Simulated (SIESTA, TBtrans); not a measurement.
# 4 layers of MgO(001) between Fe(100) leads (relaxed at zero bias, lead layers held): electron transport, part 2 of 4

Which level of theory is enough for the transmission of 4 layers of MgO(001) between Fe(100) leads (relaxed at zero bias, lead layers held)? The current runs along the third cell vector; the first and last atoms are layers of the leads.

SIESTA 5.4.2 and TBtrans 5.4.2; PBE, numerical atomic orbitals (DZP), PseudoDojo norm-conserving files converted to PSML; other levels are named step by step (the session's first sound run).

So far. Step 2 (Relaxing the channel): The path lists 11 of the run's 12 geometries; the energy of the last one is missing from the table. From the first geometry to the last the energy changes by -0.150 eV.

## Step 3: Bulk run of the lead

This step: PBE, numerical atomic orbitals (DZP), PseudoDojo norm-conserving files converted to PSML; periodic bulk run (SIESTA 5.4.2).

System of this step: principal layer of the lead. The cell holds 6 atoms: 6 Fe. Its edges and angles: a = 2.830 Å, b = 2.830 Å, c = 8.490 Å, α = 90.0°, β = 90.0°, γ = 90.0°. The structure's axis is c.

The half-infinite leads enter through self-energies, which come from the Hamiltonian of one bulk principal layer. This run also gives the lead's Fermi level, to which the junction is matched.

Input file ELEC.fdf:

```
SystemLabel ELEC
NumberOfAtoms 6
NumberOfSpecies 3
%block ChemicalSpeciesLabel
  1 26 Fe
  2 8 O
  3 12 Mg
%endblock ChemicalSpeciesLabel
LatticeConstant 1.0 Ang
%block LatticeVectors
  2.830000 0.000000 0.000000
  0.000000 2.830000 0.000000
  0.000000 0.000000 8.490000
%endblock LatticeVectors
AtomicCoordinatesFormat Ang
%block AtomicCoordinatesAndAtomicSpecies
  0.000000 0.000000 0.707500 1
  1.415000 1.415000 2.122500 1
  0.000000 0.000000 3.537500 1
  1.415000 1.415000 4.952500 1
  0.000000 0.000000 6.367500 1
  1.415000 1.415000 7.782500 1
%endblock AtomicCoordinatesAndAtomicSpecies
%block DM.InitSpin
  1 2.50
  2 2.50
  3 2.50
  4 2.50
  5 2.50
  6 2.50
%endblock DM.InitSpin
XC.Functional GGA
XC.Authors PBE
PAO.BasisSize DZP
PAO.EnergyShift 0.01 Ry
PAO.SplitNorm 0.15
Mesh.Cutoff 300 Ry
ElectronicTemperature 300 K
Spin polarized
MaxSCFIterations 200
SCF.MustConverge true
SCF.DM.Tolerance 0.0001
SCF.H.Tolerance 0.001 eV
SCF.Mixer.Method Pulay
SCF.Mixer.Weight 0.05
SCF.Mixer.History 10
WriteMullikenPop 1
%block kgrid.MonkhorstPack
  10 0 0 0.0
  0 10 0 0.0
  0 0 12 0.0
%endblock kgrid.MonkhorstPack
Diag.ParallelOverK true
TS.HS.Save true
TS.DE.Save true
```

Started as:

```bash
$ OMP_NUM_THREADS=1 mpirun -n 4 siesta ELEC.fdf > periodic.lead.out
```

What it wrote:

```text
[set-up: chosen lines alone; mixer, timer, moment and ruler lines and repeats of a warning are left out throughout]
                           *  WELCOME TO SIESTA  *
reinit: Reading from file ELEC.fdf
reinit: System Label: ELEC
Semicore shell(s) with  8 electrons included in the valence for Fe
Semicore shell(s) with  8 electrons included in the valence for Mg
%block PAO.Basis                 # Define Basis set
# WARNING: This information might be incomplete!
Fe                    5                    # Species label, number of l-shells
 n=3   0   1                         # n, l, Nzeta
   2.379
   1.000
 n=4   0   2                         # n, l, Nzeta
   6.575      4.796
   1.000      1.000
 n=3   1   1                         # n, l, Nzeta
   2.635
   1.000
 n=4   1   1                         # n, l, Nzeta
   6.575
   1.000
 n=3   2   2                         # n, l, Nzeta
   4.098      2.575
   1.000      1.000
O                     2                    # Species label, number of l-shells
 n=2   0   2                         # n, l, Nzeta
   3.532      2.299
   1.000      1.000
 n=2   1   2 P   1                   # n, l, Nzeta, Polarization, NzetaPol
   4.300      2.782
   1.000      1.000
Mg                    4                    # Species label, number of l-shells
 n=2   0   1                         # n, l, Nzeta
   2.332
   1.000
 n=3   0   2                         # n, l, Nzeta
   7.124      5.248
   1.000      1.000
 n=2   1   1                         # n, l, Nzeta
   2.593
   1.000
 n=3   1   1                         # n, l, Nzeta
   7.124
   1.000
%endblock PAO.Basis
siesta: System type = bulk
initatomlists: Number of atoms, orbitals, and projectors:      6   114   108
redata: Spin configuration                          = collinear
redata: Mesh Cutoff                                 =   300.0000 Ry
redata: Max. number of SCF Iter                     =      200
Total number of electrons:    96.000000
siesta: k-grid: Number of k-points = 660
Attempting to read DM from file... Failed...
InitMesh: MESH = 30 x 30 x 90 = 81000
InitMesh: Mesh cutoff (required, used) =   300.000   310.579 Ry
[...]
iscf     Eharris(eV)        E_KS(eV)     FreeEng(eV)     dDmax    Ef(eV) dHmax(eV)
   scf:    1   -20381.368298   -20440.048893   -20440.059981  0.475369 -2.209516 11.373366
   scf:    2   -20449.030951   -20444.652220   -20444.663831  0.043651 -2.574338  9.788418
   scf:    3   -20460.742462   -20457.815957   -20457.829179  0.236741 -4.831752  0.725207
   scf:    4   -20457.658561   -20457.832666   -20457.846517  0.024425 -4.557237  0.845384
   scf:    5   -20458.079377   -20457.949096   -20457.963092  0.040020 -4.646375  0.310153
   scf:    6   -20457.978146   -20457.968394   -20457.982692  0.007377 -4.706254  0.057477
   scf:    7   -20457.971244   -20457.969821   -20457.984120  0.006964 -4.715805  0.030360
   scf:    8   -20457.968798   -20457.969661   -20457.984009  0.001794 -4.732223  0.047880
   scf:    9   -20457.970142   -20457.970005   -20457.984333  0.000822 -4.722857  0.003064
   scf:   10   -20457.969983   -20457.969996   -20457.984327  0.000201 -4.723680  0.007815
   scf:   11   -20457.969997   -20457.969996   -20457.984327  0.000028 -4.723648  0.007785
   scf:   12   -20457.970039   -20457.970020   -20457.984336  0.000209 -4.721644  0.001586
mix: Pulay -- inversion failed, > SVD [rank/size] 8 / 9
   scf:   13   -20457.970009   -20457.970016   -20457.984335  0.000104 -4.722594  0.002798
   scf:   14   -20457.970027   -20457.970022   -20457.984336  0.000075 -4.722323  0.000368
SCF Convergence by DM+H criterion
max |DM_out - DM_in|         :     0.0000745800
max |H_out - H_in|      (eV) :     0.0003680665
SCF cycle converged after 14 iterations
[...]
siesta: E_KS(eV) =           -20457.9700
[...]
Max    0.000000    constrained
[...]
siesta: Final energy (eV):
siesta:  Band Struct. =   -3498.849903
siesta:       Kinetic =    9405.910301
siesta:       Hartree =    4999.233143
siesta:         Edftu =       0.000000
siesta:       Eso     =       0.000000
siesta:    Ext. field =       0.000000
siesta:         Exch. =   -2746.903571
siesta:         Corr. =    -157.600973
siesta:     Bulk bias =       0.000000
siesta:   Exch.-corr. =   -2904.504544
siesta:  Ion-electron =  -19987.066973
siesta:       Ion-ion =  -11971.541950
siesta:       Ekinion =       0.000000
siesta: D3 dispersion =       0.000000
siesta:         Total =  -20457.970022
siesta:         Fermi =      -4.722323
[...]
WARNING: BASIS_ENTHALPY and BASIS_HARRIS_ENTHALPY files are deprecated. They will be removed in future releases.
[...]
Mulliken Atomic Populations:
Atom #   charge [q] valence [e]      Sz [e]  Species
     1     0.000000   16.000000    2.231038  Fe
     2     0.000000   16.000000    2.231038  Fe
     3     0.000000   16.000000    2.231038  Fe
     4    -0.000000   16.000000    2.231038  Fe
     5    -0.000000   16.000000    2.231038  Fe
     6    -0.000000   16.000000    2.231038  Fe
-------------------------------------------
 Total     0.000000               13.386227
[...]
Job completed
Job completed
```

Wall time 2 min (4 MPI ranks of Intel Xeon Platinum 8259CL at 2.50GHz (Skylake/Cascade Lake), shared host); peak memory 0.81 GiB.

Numbers from this step:

* free energy: -20457.9843 eV
* Fermi energy: -4.722 eV
* orbitals: 114
* largest coupling past the next principal layer: 0 eV

Mulliken moment by atom:

| atom | Mulliken moment (μB) |
| --- | --- |
| Fe1 | 2.23 |
| Fe2 | 2.23 |
| Fe3 | 2.23 |
| Fe4 | 2.23 |
| Fe5 | 2.23 |
| Fe6 | 2.23 |

SIESTA lists orbital radii in bohr. The longest on the lead's atoms, 6.58 bohr, is 3.48 Å, so two such orbitals overlap up to 6.96 Å; the nearest atoms of layers two apart are 10.11 Å apart. The projectors of the pseudopotentials let the Hamiltonian reach a little farther than the overlap.

The open system couples each principal layer to its neighbours alone. The stored Hamiltonian has no element past the next layer.

## Step 4: Self-consistent junction, 0 V, case PBE, DZP, periodic

This step: PBE, numerical atomic orbitals (DZP), PseudoDojo norm-conserving files converted to PSML; periodic run of the junction (SIESTA 5.4.2).

System of this step: 4 layers of MgO(001) between Fe(100) leads as built, then relaxed. The cell holds 24 atoms: 16 Fe, 4 O and 4 Mg. Its edges and angles: a = 2.830 Å, b = 2.830 Å, c = 31.845 Å, α = 90.0°, β = 90.0°, γ = 90.0°. Regions: left electrode layer, 6 atoms (6 Fe); scattering region, 12 atoms (4 Fe, 4 O and 4 Mg); right electrode layer, 6 atoms (6 Fe). The structure's axis is c.

The junction runs as a periodic cell, and its Hamiltonian is saved for the transmission.

Input file DEV.fdf:

```
SystemLabel DEV
NumberOfAtoms 24
NumberOfSpecies 3
%block ChemicalSpeciesLabel
  1 26 Fe
  2 8 O
  3 12 Mg
%endblock ChemicalSpeciesLabel
LatticeConstant 1.0 Ang
%block LatticeVectors
  2.830000 0.000000 0.000000
  0.000000 2.830000 0.000000
  0.000000 0.000000 31.845000
%endblock LatticeVectors
AtomicCoordinatesFormat Ang
%block AtomicCoordinatesAndAtomicSpecies
  0.000000 0.000000 0.707500 1
  1.415000 1.415000 2.122500 1
  0.000000 0.000000 3.537500 1
  1.415000 1.415000 4.952500 1
  0.000000 0.000000 6.367500 1
  1.415000 1.415000 7.782500 1
  -0.000000 0.000000 9.177990 1
  1.415000 1.415000 10.498462 1
  1.415000 1.415000 12.701100 2
  -0.000000 0.000000 12.647484 3
  -0.000000 0.000000 14.838431 2
  1.415000 1.415000 14.844836 3
  1.415000 1.415000 17.006199 2
  0.000000 0.000000 17.000551 3
  -0.000000 -0.000000 19.143415 2
  1.415000 1.415000 19.197842 3
  0.000000 0.000000 21.346459 1
  1.415000 1.415000 22.667037 1
  0.000000 0.000000 24.062500 1
  1.415000 1.415000 25.477500 1
  0.000000 0.000000 26.892500 1
  1.415000 1.415000 28.307500 1
  0.000000 0.000000 29.722500 1
  1.415000 1.415000 31.137500 1
%endblock AtomicCoordinatesAndAtomicSpecies
%block DM.InitSpin
  1 2.50
  2 2.50
  3 2.50
  4 2.50
  5 2.50
  6 2.50
  7 2.50
  8 2.50
  17 2.50
  18 2.50
  19 2.50
  20 2.50
  21 2.50
  22 2.50
  23 2.50
  24 2.50
%endblock DM.InitSpin
XC.Functional GGA
XC.Authors PBE
PAO.BasisSize DZP
PAO.EnergyShift 0.01 Ry
PAO.SplitNorm 0.15
Mesh.Cutoff 300 Ry
ElectronicTemperature 300 K
Spin polarized
MaxSCFIterations 200
SCF.MustConverge true
SCF.DM.Tolerance 0.0001
SCF.H.Tolerance 0.001 eV
SCF.Mixer.Method Pulay
SCF.Mixer.Weight 0.05
SCF.Mixer.History 10
WriteMullikenPop 1
%block kgrid.MonkhorstPack
  10 0 0 0.0
  0 10 0 0.0
  0 0 2 0.0
%endblock kgrid.MonkhorstPack
%block TS.Elecs
  Left
  Right
%endblock TS.Elecs
%block TS.Elec.Left
  HS ELEC.TSHS
  DM-init bulk
  chemical-potential Left
  semi-inf-direction -A3
  electrode-position 1
  bulk true
  Eta 0.0001 eV
  Out-of-core true
  tbt.Out-of-core false
%endblock TS.Elec.Left
%block TS.Elec.Right
  HS ELEC.TSHS
  DM-init bulk
  chemical-potential Right
  semi-inf-direction +A3
  electrode-position end -1
  bulk true
  Eta 0.0001 eV
  Out-of-core true
  tbt.Out-of-core false
%endblock TS.Elec.Right
%block TS.ChemPots
  Left
  Right
%endblock TS.ChemPots
%block TS.ChemPot.Left
  mu V/2
  contour.eq
    begin
      C-Left
      T-Left
    end
%endblock TS.ChemPot.Left
%block TS.Contour.C-Left
  part circle
  from -110.0 eV + V/2 to -10 kT + V/2
  points 40
  method g-legendre
%endblock TS.Contour.C-Left
%block TS.Contour.T-Left
  part tail
  from prev to inf
  points 10
  method g-fermi
%endblock TS.Contour.T-Left
%block TS.ChemPot.Right
  mu -V/2
  contour.eq
    begin
      C-Right
      T-Right
    end
%endblock TS.ChemPot.Right
%block TS.Contour.C-Right
  part circle
  from -110.0 eV - V/2 to -10 kT - V/2
  points 40
  method g-legendre
%endblock TS.Contour.C-Right
%block TS.Contour.T-Right
  part tail
  from prev to inf
  points 10
  method g-fermi
%endblock TS.Contour.T-Right
TS.Elecs.Neglect.Principal true
TS.Contours.Eq.Pole 2.5 eV
%block TS.Contours.nEq
  neq
%endblock TS.Contours.nEq
%block TS.Contour.nEq.neq
  part line
  from -|V|/2 - 5 kT to |V|/2 + 5 kT
  delta 0.02 eV
  method mid-rule
%endblock TS.Contour.nEq.neq
Diag.ParallelOverK true
SaveElectrostaticPotential true
DM.UseSaveDM true
SolutionMethod diagon
TS.HS.Save true
```

Started as:

```bash
$ OMP_NUM_THREADS=1 mpirun -n 4 siesta DEV.fdf > periodic.scf0.out
```

What it wrote:

```text
[set-up: chosen lines alone; mixer, timer, moment and ruler lines and repeats of a warning are left out throughout]
                           *  WELCOME TO SIESTA  *
reinit: Reading from file DEV.fdf
reinit: System Label: DEV
Semicore shell(s) with  8 electrons included in the valence for Fe
Semicore shell(s) with  8 electrons included in the valence for Mg
# WARNING: This information might be incomplete!
siesta: System type = bulk
initatomlists: Number of atoms, orbitals, and projectors:     24   392   372
redata: Spin configuration                          = collinear
redata: Mesh Cutoff                                 =   300.0000 Ry
redata: Max. number of SCF Iter                     =      200
Total number of electrons:   320.000000
siesta: k-grid: Number of k-points = 116
Attempting to read DM from file... Failed...
InitMesh: MESH = 30 x 30 x 360 = 324000
InitMesh: Mesh cutoff (required, used) =   300.000   310.579 Ry
[...]
iscf     Eharris(eV)        E_KS(eV)     FreeEng(eV)     dDmax    Ef(eV) dHmax(eV)
   scf:    1   -62561.770874   -62764.803733   -62764.859858  0.571278 -2.214607 21.183115
   scf:    2   -62608.882110   -62722.765588   -62722.805231  0.157594 -2.741823 63.906287
   scf:    3   -62105.851302   -62623.733674   -62623.774278  0.367253 -2.791779126.781074
   scf:    4   -62811.069274   -62780.898658   -62780.946693  0.159282 -3.413955 48.323013
   scf:    5   -62691.266858   -62771.243362   -62771.291024  0.198398 -3.544538 59.968311
   scf:    6   -62788.127178   -62806.673449   -62806.717876  0.253206 -3.981099 24.050659
   scf:    7   -62814.431317   -62815.040206   -62815.085925  0.119782 -4.304783 21.865727
   scf:    8   -62819.056832   -62822.564037   -62822.616811  0.136449 -4.693919 11.542514
   scf:    9   -62822.990355   -62823.619521   -62823.670723  0.061333 -4.616560  8.207917
   scf:   10   -62824.358614   -62824.244484   -62824.297089  0.032729 -4.485893  2.631579
   scf:   11   -62824.308162   -62824.298262   -62824.350750  0.008494 -4.466303  1.368658
   scf:   12   -62824.333258   -62824.333995   -62824.385683  0.010035 -4.447197  2.059622
   scf:   13   -62824.395437   -62824.369858   -62824.420904  0.006864 -4.438976  2.085802
   scf:   14   -62824.462309   -62824.420391   -62824.469635  0.011451 -4.429351  1.761183
   scf:   15   -62824.506122   -62824.466291   -62824.513774  0.010379 -4.404748  1.228733
   scf:   16   -62824.503485   -62824.487165   -62824.534158  0.003161 -4.400781  0.837616
   scf:   17   -62824.500439   -62824.494369   -62824.540730  0.002801 -4.400088  0.872110
   scf:   18   -62824.520940   -62824.508401   -62824.554246  0.002435 -4.397726  0.663873
   scf:   19   -62824.533030   -62824.521052   -62824.566100  0.003265 -4.399070  0.437600
   scf:   20   -62824.527609   -62824.524473   -62824.569050  0.001742 -4.400255  0.445987
   scf:   21   -62824.537576   -62824.531179   -62824.575194  0.002306 -4.402608  0.382768
   scf:   22   -62824.538288   -62824.535850   -62824.579192  0.003309 -4.403351  0.207488
   scf:   23   -62824.533422   -62824.534879   -62824.578636  0.001970 -4.401953  0.092618
   scf:   24   -62824.536868   -62824.535888   -62824.579470  0.000612 -4.402793  0.062789
   scf:   25   -62824.538410   -62824.537148   -62824.580420  0.000944 -4.402430  0.076218
   scf:   26   -62824.540680   -62824.538912   -62824.581517  0.002036 -4.400467  0.123640
   scf:   27   -62824.540213   -62824.539547   -62824.581851  0.000834 -4.398769  0.132838
   scf:   28   -62824.540494   -62824.540038   -62824.582165  0.000492 -4.397868  0.074774
   scf:   29   -62824.540212   -62824.540130   -62824.582241  0.000196 -4.397942  0.046653
   scf:   30   -62824.540509   -62824.540322   -62824.582341  0.000244 -4.397606  0.026551
   scf:   31   -62824.540378   -62824.540353   -62824.582365  0.000142 -4.397551  0.031710
   scf:   32   -62824.540678   -62824.540517   -62824.582436  0.000289 -4.397016  0.031892
   scf:   33   -62824.540938   -62824.540728   -62824.582500  0.000438 -4.396182  0.010288
   scf:   34   -62824.540840   -62824.540784   -62824.582513  0.000170 -4.395947  0.014207
   scf:   35   -62824.540854   -62824.540820   -62824.582518  0.000089 -4.395700  0.007844
   scf:   36   -62824.540909   -62824.540864   -62824.582526  0.000098 -4.395528  0.007754
   scf:   37   -62824.540975   -62824.540919   -62824.582536  0.000136 -4.395310  0.005890
   scf:   38   -62824.541051   -62824.540984   -62824.582555  0.000304 -4.395110  0.004974
   scf:   39   -62824.541096   -62824.541039   -62824.582576  0.000405 -4.395007  0.004458
   scf:   40   -62824.541138   -62824.541087   -62824.582589  0.000438 -4.394859  0.003016
   scf:   41   -62824.541086   -62824.541086   -62824.582589  0.000026 -4.394864  0.002022
   scf:   42   -62824.541100   -62824.541093   -62824.582591  0.000107 -4.394866  0.002413
   scf:   43   -62824.541113   -62824.541103   -62824.582591  0.000029 -4.394801  0.003453
   scf:   44   -62824.541094   -62824.541098   -62824.582593  0.000101 -4.394836  0.002041
   scf:   45   -62824.541102   -62824.541100   -62824.582593  0.000044 -4.394849  0.001674
   scf:   46   -62824.541100   -62824.541100   -62824.582593  0.000012 -4.394857  0.001091
   scf:   47   -62824.541110   -62824.541105   -62824.582594  0.000027 -4.394852  0.000970
SCF Convergence by DM+H criterion
max |DM_out - DM_in|         :     0.0000274594
max |H_out - H_in|      (eV) :     0.0009699245
SCF cycle converged after 47 iterations
[...]
siesta: E_KS(eV) =           -62824.5411
[...]
Max    0.422601    constrained
[...]
siesta: Final energy (eV):
siesta:  Band Struct. =  -11479.778985
siesta:       Kinetic =   30039.624885
siesta:       Hartree =   39206.049732
siesta:         Edftu =       0.000000
siesta:       Eso     =       0.000000
siesta:    Ext. field =       0.000000
siesta:         Exch. =   -8586.861720
siesta:         Corr. =    -496.586861
siesta:     Bulk bias =       0.000000
siesta:   Exch.-corr. =   -9083.448581
siesta:  Ion-electron = -110499.023783
siesta:       Ion-ion =  -12487.743358
siesta:       Ekinion =       0.000000
siesta: D3 dispersion =       0.000000
siesta:         Total =  -62824.541105
siesta:         Fermi =      -4.394852
siesta: Atomic forces (eV/Ang):
siesta:      1   -0.000000   -0.000000   -0.039748
siesta:      2    0.000000    0.000000    0.010031
siesta:      3   -0.000000    0.000000   -0.050832
siesta:      4    0.000000   -0.000000    0.005430
siesta:      5    0.000000    0.000000   -0.193988
siesta:      6    0.000000    0.000000   -0.422550
siesta:      7   -0.000000    0.000000    0.154263
siesta:      8    0.000000    0.000000   -0.001809
siesta:      9   -0.000000    0.000000   -0.012316
siesta:     10    0.000000    0.000000    0.009510
siesta:     11   -0.000000   -0.000000   -0.017506
siesta:     12   -0.000000   -0.000000    0.138323
siesta:     13   -0.000000   -0.000000    0.019985
siesta:     14    0.000000    0.000000   -0.142105
siesta:     15   -0.000000   -0.000000    0.013929
siesta:     16    0.000000    0.000000   -0.012326
siesta:     17    0.000000    0.000000    0.004594
siesta:     18    0.000000    0.000000   -0.156199
siesta:     19    0.000000   -0.000000    0.422601
siesta:     20   -0.000000   -0.000000    0.194207
siesta:     21    0.000000   -0.000000   -0.005451
siesta:     22   -0.000000   -0.000000    0.050835
siesta:     23   -0.000000    0.000000   -0.010037
siesta:     24    0.000000   -0.000000    0.039741
siesta: ----------------------------------------
siesta:    Tot   -0.000000   -0.000000   -0.001420
[...]
WARNING: BASIS_ENTHALPY and BASIS_HARRIS_ENTHALPY files are deprecated. They will be removed in future releases.
[...]
Mulliken Atomic Populations:
Atom #   charge [q] valence [e]      Sz [e]  Species
     1    -0.000490   16.000490    2.202184  Fe
     2    -0.000366   16.000366    2.219748  Fe
     3    -0.000623   16.000623    2.242032  Fe
     4     0.001342   15.998658    2.259167  Fe
     5    -0.005840   16.005840    2.295060  Fe
     6     0.023020   15.976980    2.387107  Fe
     7    -0.101445   16.101445    2.351630  Fe
     8     0.155769   15.844231    2.967178  Fe
     9    -0.954241    6.954241    0.037678  O
    10     0.896804    9.103196   -0.064645  Mg
    11    -1.046311    7.046311    0.001975  O
    12     1.032605    8.967395    0.005784  Mg
    13    -1.046345    7.046345    0.001976  O
    14     1.032616    8.967384    0.005785  Mg
    15    -0.954372    6.954372    0.037665  O
    16     0.896525    9.103475   -0.064650  Mg
    17     0.155656   15.844344    2.966992  Fe
    18    -0.101311   16.101311    2.351539  Fe
    19     0.022992   15.977008    2.387071  Fe
    20    -0.005843   16.005843    2.294991  Fe
    21     0.001348   15.998652    2.259193  Fe
    22    -0.000628   16.000628    2.241994  Fe
    23    -0.000363   16.000363    2.219758  Fe
    24    -0.000496   16.000496    2.202158  Fe
-------------------------------------------
 Total    -0.000000               37.809368
[...]
Job completed
Job completed
```

It took 18 min on 4 MPI ranks; peak memory 1.2 GiB.

This step gave:

```
free energy  : -62824.5826 eV
Fermi energy : -4.395 eV
orbitals     : 392
```

Mulliken moment by atom:

```
atom  Mulliken moment (μB)
 Fe1                  2.20
 Fe2                  2.22
 Fe3                  2.24
 Fe4                  2.26
 Fe5                  2.29
 Fe6                  2.39
 Fe7                  2.35
 Fe8                  2.97
  O9                  0.04
Mg10                 -0.07
 O11                  0.00
Mg12                  0.01
 O13                  0.00
Mg14                  0.01
 O15                  0.04
Mg16                 -0.07
Fe17                  2.97
Fe18                  2.35
Fe19                  2.39
Fe20                  2.29
Fe21                  2.26
Fe22                  2.24
Fe23                  2.22
Fe24                  2.20
```

This run is periodic; the leads' self-energies come in only at the next step.

(Part 2 of 4 ends here.)

[Logs are printed without paths, hosts, clocks, repeated set-up lines and the standing remarks that a program may print on its own settings, such as how far it seeks lower states.]

[Hosts, paths, dates, database ids (printed as entryN), source tags and the programs' standing remarks are cut or masked in the printed files.]

[The hand estimate by Mott's formula is printed only where it lies within 25 % of the full integral.]
